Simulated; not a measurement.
# Simulated STM of Ni(100)-c(2x2)-Te, hollow site, part 2 of 4

Aim: Tersoff-Hamann images and vacuum spectra of Ni(100)-c(2x2)-Te, hollow site.

Plane-wave DFT, PBE-D3(BJ), built-in PAW (the session's first sound run).

So far, work function, upper face (eV): step 2 (relaxing the slab) 4.12.

### 3. Images and spectra

This step: plane-wave DFT, PBE-D3(BJ), built-in PAW; Tersoff-Hamann images.

In the Tersoff-Hamann model the current follows the density of the states between the Fermi level and the bias, at the tip's place. That density is a faint tail, so the mesh is dense, empty bands are added and converged tightly, and narrow windows give the spectrum.

File input.yaml:

```yaml
crystal:
  lattice:
    - [3.52, 0.0, 0.0]
    - [0.0, 3.52, 0.0]
    - [0.0, 0.0, 24.2903173879]
  atoms:
    - { symbol: Ni, position: [0.0, 0.5, 0.3499336737], spin: 0.7 }
    - { symbol: Ni, position: [0.5, 0.0, 0.3499336737], spin: 0.7 }
    - { symbol: Ni, position: [0.0, 0.0, 0.4223905285], spin: 0.7 }
    - { symbol: Ni, position: [0.5, 0.5, 0.4223905285], spin: 0.7 }
    - { symbol: Ni, position: [0.0, 0.5, 0.4929899503], spin: 0.7 }
    - { symbol: Ni, position: [0.5, 0.0, 0.4939515492], spin: 0.7 }
    - { symbol: Ni, position: [0.0, 0.0, 0.5654842348], spin: 0.7 }
    - { symbol: Ni, position: [0.5, 0.5, 0.5654842348], spin: 0.7 }
    - { symbol: Te, position: [0.5, 0.0, 0.6390243009] }
magnetization:
  spin_polarized: true
kpoints:
  mp_grid: { grid: [18, 18, 1] }
hamiltonian:
  xc: pbe
  dispersion: d3bj
scf:
  occupations: { method: fermi_dirac, width: 0.05 }
  convergence: { dr2_threshold: 1.0e-09 }
  n_extra_bands: 20
efield:
  axis: 3
  dipole_correction: true
  ramp_position: 0.97
  ramp_width: 0.06
output:
  band_densities:
    - { e_range: [-0.3, 0] }
    - { e_range: [-1.0, 0] }
    - { e_range: [-2.0, 0] }
    - { e_range: [0, 0.3] }
    - { e_range: [0, 1.0] }
    - { e_range: [0, 2.0] }
    - { e_range: [-2.0, -1.8] }
    - { e_range: [-1.8, -1.6] }
    - { e_range: [-1.6, -1.4] }
    - { e_range: [-1.4, -1.2] }
    - { e_range: [-1.2, -1.0] }
    - { e_range: [-1.0, -0.8] }
    - { e_range: [-0.8, -0.6] }
    - { e_range: [-0.6, -0.4] }
    - { e_range: [-0.4, -0.2] }
    - { e_range: [-0.2, 0.0] }
    - { e_range: [0.0, 0.2] }
    - { e_range: [0.2, 0.4] }
    - { e_range: [0.4, 0.6] }
    - { e_range: [0.6, 0.8] }
    - { e_range: [0.8, 1.0] }
    - { e_range: [1.0, 1.2] }
    - { e_range: [1.2, 1.4] }
    - { e_range: [1.4, 1.6] }
    - { e_range: [1.6, 1.8] }
    - { e_range: [1.8, 2.0] }
  band_residual_tolerance: 0.0001
  dos: { projected: true, e_range: [-5, 4] }
  write_potential: true
  write_density: true
  volumetric_format: npy
```

On the command line:

```console
$ dft run input.yaml --threads 4 --pin off --max-ram 12288MiB --backend cpu --events-out ev --progress --plain --runs-dir out
```

Numbers of over 12 decimals in the logs are rounded to 6 here.

Output:

```text
[...]
Crystal: 9 atoms, lattice volume = 300.967 Å³
Basis set: ecut = 420 eV, 5885 PW (Γ)
Bands: 100, of which v1, the nominal top of the filled ones, is band 80 counted from 1 (79 counted from 0)
Symmetry: 8 space group operations
k-points: 55 of 324
[...]
Starting moments: Σ|m| = 5.6 μB on 8 of 9 sites
[...]
SCF iter   1: F=—  HF=-53691.185703 eV  |F-HF|=—  |Δ(HF+E_count)|=         —  Δρ=2.45e-2 (↑2.45e-2 ↓2.38e-2)  dr2=2.39e1  dr2_m=1.00e0  M=5.227 μB ∫|m|=5.548 μB  β_m=1.00  ethr=3.10e-3  p=0.000 e·Å  D=1.07e-6 V/Å  ΔV_dip=-0.00 eV  dr2_dipole=4.09e0  V_vac-E_F(+/−)=6.84/6.84 eV  ⟨swp⟩=9.9  Hψ=55195  notcnv=0  defer=432
[...]
SCF iter  19: F=-53699.522748 eV  HF=-53699.522748 eV  |F-HF|=5.97e-10  |Δ(HF+E_count)|=  5.82e-11  Δρ=1.95e-7 (↑6.48e-8 ↓1.95e-7)  dr2=3.83e-10  dr2_m=1.61e-11  M=4.674 μB ∫|m|=5.310 μB  ethr=1.00e-12  p=0.057 e·Å  D=3.41e-2 V/Å  ΔV_dip=-0.83 eV  dr2_dipole=8.74e-11  V_vac-E_F(+/−)=4.10/4.93 eV  ⟨swp⟩=16.0  Hψ=46828  notcnv=0
SCF 1 converged in 19 iterations: F = -53699.522748 eV  dr2 = 3.83e-10
[...]
solved again in the potential of the output density, not every published eigenvalue holds within its bar: in spin ↑, 454 eigenvalues moved, the lowest at band 6; the one that moved furthest (k=54, band 7), published at -99.716 eV, moved by 0.00017 eV, against a bar of 0.00013 eV; in spin ↓, 456 eigenvalues moved, the lowest at band 6; the one that moved furthest (k=54, band 6), published at -98.794 eV, moved by 0.000 [...]
[...]
SCF converged after 19 iterations
Magnetization: 4.6744 μB (82.3372 up, 77.6628 down)
Absolute magnetization: 5.3157 μB (∫|ρ↑−ρ↓|, with the PAW one-centre terms)
[...]
Per-site moments (μB) at R_I (Å): [(0.753257, 1.026719), (0.793469, 1.026719), (0.697597, 1.013644), (0.697597, 1.013644), (0.721910, 1.013644), (0.531843, 1.020192), (0.351120, 1.020192), (0.351120, 1.020192), (0.014185, 1.034422)]
Free energy (F): -53699.522748 eV
[...]
Internal energy: -53699.409166 eV  (E = F + TS)
E sigma→0 (E₀):  -53699.465957 eV
Entropy (-TS):   -0.113582 eV (-12.620 meV/atom)
Fermi energy:    3.581780 eV
Dipole field:    D = 0.034074 V/Å  (p = 0.056673 e·Å, saw-weighted, corrected)
Work function:   Φ+ = 4.0987 eV   Φ− = 4.9264 eV
[...]
--- Band table (eV; the first three rows and the last of 110) ---
  k-point 0 ↑: bands = [... 76 lower, 2.9832, 3.0290, 3.1130, 3.1152, 3.2731, 3.3683, 4.2225, 4.2225, ... 16 higher]
  k-point 1 ↑: bands = [... 76 lower, 3.0176, 3.0366, 3.0637, 3.0941, 3.2362, 3.3325, 4.0513, 4.2806, ... 16 higher]
  k-point 2 ↑: bands = [... 76 lower, 2.9756, 2.9838, 3.0362, 3.1547, 3.2503, 3.2794, 3.6865, 4.4160, ... 16 higher]
  k-point 54 ↓: bands = [... 76 lower, 3.5982, 3.6482, 3.7502, 3.7502, 3.8083, 4.1589, 4.3379, 4.3379, ... 16 higher]
--- Band densities, each state counted as filled ---
  window                                       electrons  max residual (eV)  cut levels
  e_range: [-0.3, 0]                 0.805556 + 3.104938             3.9e-6           0
  e_range: [-1, 0]                  8.731481 + 10.629630             3.9e-6           0
  e_range: [-2, 0]                 20.064815 + 21.080247             3.9e-6           0
  e_range: [0, 0.3]                  0.564815 + 4.049383             1.1e-5           0
  e_range: [0, 1]                    1.768519 + 5.907407             4.9e-5           0
  e_range: [0, 2]                    3.351852 + 7.700617             4.9e-5           0
  e_range: [-2, -1.8]                1.703704 + 1.290123             2.3e-6           0
  e_range: [-1.8, -1.6]              2.601852 + 2.580247             2.4e-6           0
  e_range: [-1.6, -1.4]              2.299383 + 2.364198             2.2e-6           0
  e_range: [-1.4, -1.2]              2.191358 + 2.074074             2.6e-6           0
  e_range: [-1.2, -1]                2.537037 + 2.141975             2.7e-6           0
  e_range: [-1, -0.8]                2.549383 + 2.157407             2.4e-6           0
  e_range: [-0.8, -0.6]              3.410494 + 1.981481             2.5e-6           0
  e_range: [-0.6, -0.4]              1.555556 + 2.311728             2.8e-6           0
  e_range: [-0.4, -0.2]              0.709877 + 2.305556             2.7e-6           0
  e_range: [-0.2, 0]                 0.506173 + 1.873457             3.9e-6           0
  e_range: [0, 0.2]                  0.453704 + 2.660494             6.7e-6           0
  e_range: [0.2, 0.4]                0.197531 + 1.753086             1.1e-5           0
  e_range: [0.4, 0.6]                0.339506 + 0.780864             2.2e-5           0
  e_range: [0.6, 0.8]                0.385802 + 0.361111             4.9e-5           0
  e_range: [0.8, 1]                  0.391975 + 0.351852             4.9e-5           0
  e_range: [1, 1.2]                  0.419753 + 0.549383             3.0e-5           0
  e_range: [1.2, 1.4]                0.237654 + 0.311728             3.9e-5           0
  e_range: [1.4, 1.6]                0.246914 + 0.432099             3.0e-5           0
  e_range: [1.6, 1.8]                0.370370 + 0.259259             2.8e-5           0
  e_range: [1.8, 2]                  0.308642 + 0.240741             3.2e-5           0
```

Run time: 3.1 min. Hardware: 4 threads of Arm Neoverse V2, shared host; peak memory 3.3 GiB.

The column dr2 measures how far the density is from self-consistency, as an energy; F and HF (Harris–Foulkes) agree once it is small.

This step gave:

```yaml
energy_at_zero_smearing: -53699.4660 eV
total_moment: 4.674 μB
work_function_upper_face: 4.099 eV
work_function_lower_face: 4.926 eV
dipole_along_the_normal: 0.05667 e·Å
decay_constant_at_minus_0p3_v: 1.154 Å⁻¹
decay_constant_at_minus_1_v: 1.174 Å⁻¹
decay_constant_at_minus_2_v: 1.209 Å⁻¹
decay_constant_at_plus_0p3_v: 1.084 Å⁻¹
decay_constant_at_plus_1_v: 1.049 Å⁻¹
decay_constant_at_plus_2_v: 0.9662 Å⁻¹
step_between_the_vacuum_levels: -0.8277 eV
```

Tip height over the top atom over a1 and a2. Constant current at the density 8.504e-05 e/Å^3, sample bias +0.3 V.

Values in Å, 12 rows by 16 columns, each cell a mean:
```
3.00 3.00 3.02 3.03 3.05 3.06 3.07 3.08 3.08 3.08 3.07 3.06 3.04 3.03 3.01 3.00
2.98 2.98 3.00 3.02 3.04 3.05 3.06 3.07 3.07 3.07 3.06 3.05 3.03 3.01 2.99 2.98
2.95 2.96 2.97 2.99 3.01 3.03 3.04 3.05 3.05 3.05 3.04 3.03 3.00 2.99 2.96 2.95
2.91 2.92 2.94 2.96 2.99 3.00 3.02 3.03 3.03 3.03 3.02 3.00 2.98 2.95 2.93 2.92
2.88 2.88 2.91 2.93 2.96 2.98 3.00 3.01 3.01 3.01 2.99 2.98 2.95 2.92 2.90 2.88
2.86 2.87 2.89 2.91 2.95 2.97 2.99 3.00 3.00 3.00 2.98 2.96 2.93 2.91 2.88 2.86
2.86 2.87 2.90 2.92 2.95 2.97 2.99 3.00 3.01 3.00 2.99 2.97 2.94 2.91 2.88 2.87
2.89 2.90 2.92 2.94 2.97 2.99 3.01 3.02 3.02 3.02 3.00 2.99 2.96 2.94 2.91 2.90
2.93 2.94 2.96 2.98 3.00 3.02 3.03 3.04 3.04 3.04 3.03 3.01 2.99 2.97 2.95 2.93
2.96 2.97 2.99 3.00 3.03 3.04 3.05 3.06 3.06 3.06 3.05 3.04 3.02 3.00 2.98 2.97
2.99 2.99 3.01 3.03 3.04 3.06 3.07 3.07 3.08 3.07 3.07 3.05 3.04 3.02 3.00 2.99
3.00 3.01 3.02 3.03 3.05 3.06 3.08 3.08 3.08 3.08 3.07 3.06 3.05 3.03 3.01 3.00
```
Columns: a1 from 0 to 0.958; rows upwards: a2 from 0 to 0.958.

Tip height over the top atom over a1 and a2. Constant current at the density 4.267e-06 e/Å^3, sample bias +1 V.

Values in Å, 12 rows by 16 columns, each cell a mean:
```
4.998 5.000 5.005 5.010 5.016 5.021 5.026 5.029 5.029 5.028 5.024 5.020 5.014 5.008 5.002 5.000
4.994 4.995 5.000 5.005 5.011 5.016 5.022 5.024 5.025 5.024 5.020 5.015 5.009 5.003 4.998 4.994
4.986 4.987 4.992 4.997 5.004 5.009 5.015 5.017 5.018 5.017 5.013 5.008 5.001 4.995 4.990 4.987
4.977 4.978 4.983 4.988 4.995 5.001 5.007 5.009 5.010 5.009 5.005 4.999 4.992 4.986 4.981 4.978
4.969 4.970 4.976 4.981 4.988 4.994 4.999 5.002 5.003 5.002 4.998 4.993 4.985 4.980 4.973 4.970
4.965 4.966 4.972 4.977 4.985 4.991 4.996 4.999 4.999 4.998 4.994 4.989 4.982 4.976 4.969 4.966
4.966 4.967 4.973 4.979 4.986 4.992 4.997 5.000 5.001 5.000 4.995 4.990 4.983 4.977 4.971 4.967
4.972 4.974 4.979 4.984 4.991 4.997 5.003 5.005 5.006 5.005 5.001 4.996 4.988 4.982 4.977 4.974
4.981 4.983 4.987 4.992 4.999 5.005 5.011 5.013 5.014 5.013 5.009 5.003 4.997 4.991 4.985 4.982
4.990 4.991 4.996 5.001 5.007 5.013 5.018 5.021 5.022 5.020 5.016 5.012 5.005 4.999 4.994 4.991
4.996 4.998 5.003 5.008 5.014 5.019 5.024 5.027 5.028 5.026 5.022 5.018 5.012 5.006 5.001 4.998
4.999 5.001 5.006 5.011 5.017 5.022 5.027 5.029 5.030 5.029 5.025 5.021 5.015 5.009 5.003 5.000
```
Columns: a1 from 0 to 0.958; rows upwards: a2 from 0 to 0.958.

Tip height over the top atom over a1 and a2. Constant current at the density 6.151e-07 e/Å^3, sample bias -0.3 V, tip polarisation 0.4 along the up spin.

Ten even steps from '0' (4.961 Å) to '9' (5.037 Å):
```
444566788999999988766544
444556778899999887765544
444456678889998887665444
334455667888888876655443
333345566778887766554333
222334556677777665543322
122233455666666655433222
111223345556665554332211
001122334455555443322110
000112234444544443221100
000012233444444433221000
000011233444444433211000
000012233444444433221000
000112234444544443221100
001122334455555443322110
111223345556665554332211
122233455666666655433222
222334556677777665543322
333345566778887766554333
334455667888888876655443
444456678889998887665444
444556778899999887765544
444566788999999988766544
445566788999999988766554
```
Columns: a1 from 0 to 0.958; rows upwards: a2 from 0 to 0.958.

Tip height over the top atom over a1 and a2. Constant current at the density 1.965e-06 e/Å^3, sample bias -2 V.

Ten even steps from '_' (4.94 Å) to '@' (5.05 Å):
```
====++++****##%%%%@@@@@@@@@@@@@@%%%%##****++++==
======++++**####%%%%@@@@@@@@@@%%%%####**++++====
======++++****##%%%%%%@@@@@@%%%%%%##****++++====
----====++++**####%%%%%%%%%%%%%%####**++++====--
--------==++++**######%%%%%%######**++++==------
::::::----==++++****##########****++++==----::::
..::::::----==++++**************++++==----::::::
......::::----==++++++******++++++==----::::....
____....::::----==++++++++++++++==----::::....__
______....::::--======++++++======--::::....____
________..::::----==============----::::..______
________....::----==============----::....______
________..::::----==============----::::..______
______....::::--======++++++======--::::....____
____....::::----==++++++++++++++==----::::....__
......::::----==++++++******++++++==----::::....
..::::::----==++++**************++++==----::::::
::::::----==++++****##########****++++==----::::
--------==++++**######%%%%%%######**++++==------
----====++++**####%%%%%%%%%%%%%%####**++++====--
======++++****##%%%%%%@@@@@@%%%%%%##****++++====
======++++**####%%%%@@@@@@@@@@%%%%####**++++====
====++++****##%%%%@@@@@@@@@@@@@@%%%%##****++++==
====++++****##%%%%@@@@@@@@@@@@@@%%%%##****++++==
```
Columns: a1 from 0 to 0.958; rows upwards: a2 from 0 to 0.958.

Density over a1 and a2. Constant height 5 Å over the top atom, sample bias +0.3 V.

Ten even steps from '0' (1.06 × 1e-6 e/Å³) to '9' (1.16 × 1e-6 e/Å³):
```
555667788999999988776655
555666788999999988766655
445566778899999887766554
444556677888988877665544
333445667788888776654433
333344566777777766544333
222334456667776665443322
111223445666666654432211
001123345566666554332110
000112334555555543321100
000012334455555443321000
000012334455555443321000
000012334455555443321000
000112334555555543321100
001123345566666554332110
111223445666666654432211
222334456667776665443322
333344566777777766544333
333445667788888776654433
444556677888988877665544
445566778899999887766554
555666788999999988766655
555667788999999988776655
555667789999999998776655
```
Columns: a1 from 0 to 0.958; rows upwards: a2 from 0 to 0.958.

The local density of states 4 A over the top atom by energy, zero at the Fermi level; values in e/(Å³ eV):

```
energy (eV)  mean over the cell  over Te (atom 9)  over Ni (atom 7)
      -1.90              5.5e-6            7.8e-6            5.2e-6
      -1.70              1.0e-5            1.5e-5            9.4e-6
      -1.50              5.7e-6            9.1e-6            5.2e-6
      -1.30              1.4e-5            2.1e-5            1.4e-5
      -1.10              7.5e-6            9.5e-6            7.3e-6
      -0.90              9.7e-6            1.3e-5            9.3e-6
      -0.70              9.4e-6            1.2e-5            9.2e-6
      -0.50              1.4e-5            1.6e-5            1.4e-5
      -0.30              2.0e-5            2.2e-5            2.0e-5
      -0.10              1.6e-5            1.9e-5            1.6e-5
       0.10              3.4e-5            3.8e-5            3.4e-5
       0.30              2.6e-5            2.8e-5            2.6e-5
       0.50              4.3e-5            5.0e-5            4.2e-5
       0.70              3.2e-5            3.7e-5            3.2e-5
       0.90              4.3e-5            4.9e-5            4.3e-5
       1.10              4.9e-5            6.0e-5            4.9e-5
       1.30              4.0e-5            4.5e-5            3.9e-5
       1.50              4.9e-5            5.6e-5            4.9e-5
       1.70              8.7e-5            9.9e-5            8.6e-5
       1.90              7.9e-5            9.0e-5            7.8e-5
```

Spin polarisation of the vacuum states at 4 A against energy, zero at the Fermi level:

```
energy (eV)  mean over the cell  over Te (atom 9)  over Ni (atom 7)
      -1.90               0.827             0.788             0.842
      -1.70               0.435             0.418             0.446
      -1.50             -0.0754            -0.114           -0.0711
      -1.30              -0.482            -0.499            -0.479
      -1.10              -0.122           -0.0777            -0.129
      -0.90              0.0825            0.0484            0.0967
      -0.70               0.120            0.0775             0.126
      -0.50               0.193             0.158             0.198
      -0.30               0.423             0.371             0.432
      -0.10               0.229             0.351             0.214
       0.10              0.0149            0.0385           0.00750
       0.30              -0.151            -0.143            -0.153
       0.50              -0.288            -0.307            -0.281
       0.70              0.0968             0.175            0.0822
       0.90               0.213             0.237             0.210
       1.10              -0.261            -0.280            -0.256
       1.30              -0.154           -0.0890            -0.170
       1.50              -0.436            -0.447            -0.439
       1.70               0.653             0.636             0.658
       1.90              -0.128            -0.101            -0.134
```

States from 0 to 0.3 eV. The planar mean of the window's density by height over the top atom:

```
height over the top atom (Å)  planar mean of the window's density (e/Å³)
                        1.50                                     0.00199
                        1.75                                     0.00119
                        2.00                                      7.1e-4
                        2.25                                      4.2e-4
                        2.50                                      2.5e-4
                        2.75                                      1.4e-4
                        3.00                                      8.5e-5
                        3.25                                      5.0e-5
                        3.50                                      2.9e-5
                        3.75                                      1.7e-5
                        4.00                                      9.9e-6
                        4.25                                      5.8e-6
                        4.50                                      3.3e-6
                        4.75                                      1.9e-6
                        5.00                                      1.1e-6
                        5.25                                      6.4e-7
                        5.50                                      3.7e-7
                        5.75                                      2.2e-7
                        6.00                                      1.2e-7
                        6.25                                      7.2e-8
                        6.50                                      4.2e-8
                        6.75                                      2.4e-8
                        7.00                                      1.4e-8
```

Projected DOS per atom over height of the atomic layer and energy from the Fermi level. Layers: Ni2 Ni2 Ni2 Ni2 Te from below.

Ten even steps from '0' (0.06 states/eV) to '9' (4.05 states/eV), each cell a mean:
```
00000
00000
00000
00000
00000
00000
00001
00001
11111
44421
63431
87750
95560
75670
64550
56662
34452
25431
24331
13322
12212
00002
```
Columns: height of the atomic layer (Å) from 8.5 to 15.5; rows upwards: energy from the Fermi level (eV) from -4.97 to 3.92.

Site moment by atom:

```
atom  site moment (μB)
 Ni1             0.753
 Ni2             0.793
 Ni3             0.698
 Ni4             0.698
 Ni5             0.722
 Ni6             0.532
 Ni7             0.351
 Ni8             0.351
 Te9             0.014
```

Spin density in the ca plane at fractional y = 0.000, with atoms of Ni and Te within 0.2 Å of it.

Values in units of 1e-1 e/Å³, 5 rows by 16 columns, each cell a mean:
```
 0.0  0.0 -0.1  4.0  1.1  0.0  0.3  2.0  0.0  0.0  0.0  0.0  0.0  0.0  0.0  0.0
 0.0  1.3  1.6  0.0  0.0  1.6  0.1  0.0  0.0  0.0  0.0  0.0  0.0  0.0  0.0  0.0
 0.0  5.6  7.4 -0.1  0.1  8.6  0.3  0.0  0.0  0.0  0.0  0.0  0.0  0.0  0.0  0.0
 0.0  0.4  0.5  0.1  0.0  0.4  0.0  0.0  0.0  0.0  0.0  0.0  0.0  0.0  0.0  0.0
 0.0 -0.1 -0.1  7.6  1.9 -0.1  0.5  4.1  0.0  0.0  0.0  0.0  0.0  0.0  0.0  0.0
```
Columns run along c (16.0 Å, from fractional 0.27 to 0.93 of the cell), rows up along a (3.5 Å). Atoms in or near the plane, at fractional coordinates: Ni at (0.35, 0.50), Ni at (0.42, 0.00), Ni at (0.49, 0.50), Ni at (0.57, 0.00), Te at (0.64, 0.50).

Band density in the ca plane at fractional y = 0.000, with atoms of Ni and Te within 0.2 Å of it.

Ten steps, logarithmic in the rise over the least value, from '0' (0.0 Å⁻³) to '9' (1.6 Å⁻³), each cell a mean:
```
00000000268520000136740000000000000000000000
00001100023200000012210001000000000000000000
00113431000001232000000000100000000000000000
00136874100003675100000000000000000000000000
00247984100014796200000000000000000000000000
00124652000002453100000000000000000000000000
00011210011100111001100011100000000000000000
00000000145310000024520000000000000000000000
00000000379630000148851000000000000000000000
```
Columns run along c (16.0 Å, from fractional 0.27 to 0.93 of the cell), rows up along a (3.5 Å). Atoms in or near the plane, at fractional coordinates: Ni at (0.35, 0.50), Ni at (0.42, 0.00), Ni at (0.49, 0.50), Ni at (0.57, 0.00), Te at (0.64, 0.50).

(Part 2 of 4 ends here.)

[Logs are printed without paths, hosts, clocks, repeated set-up lines and the standing remarks that a program may print on its own settings, such as how far it seeks lower states.]

[Hosts, paths, dates, database ids (printed as entryN), source tags and the programs' standing remarks are cut or masked in the printed files.]
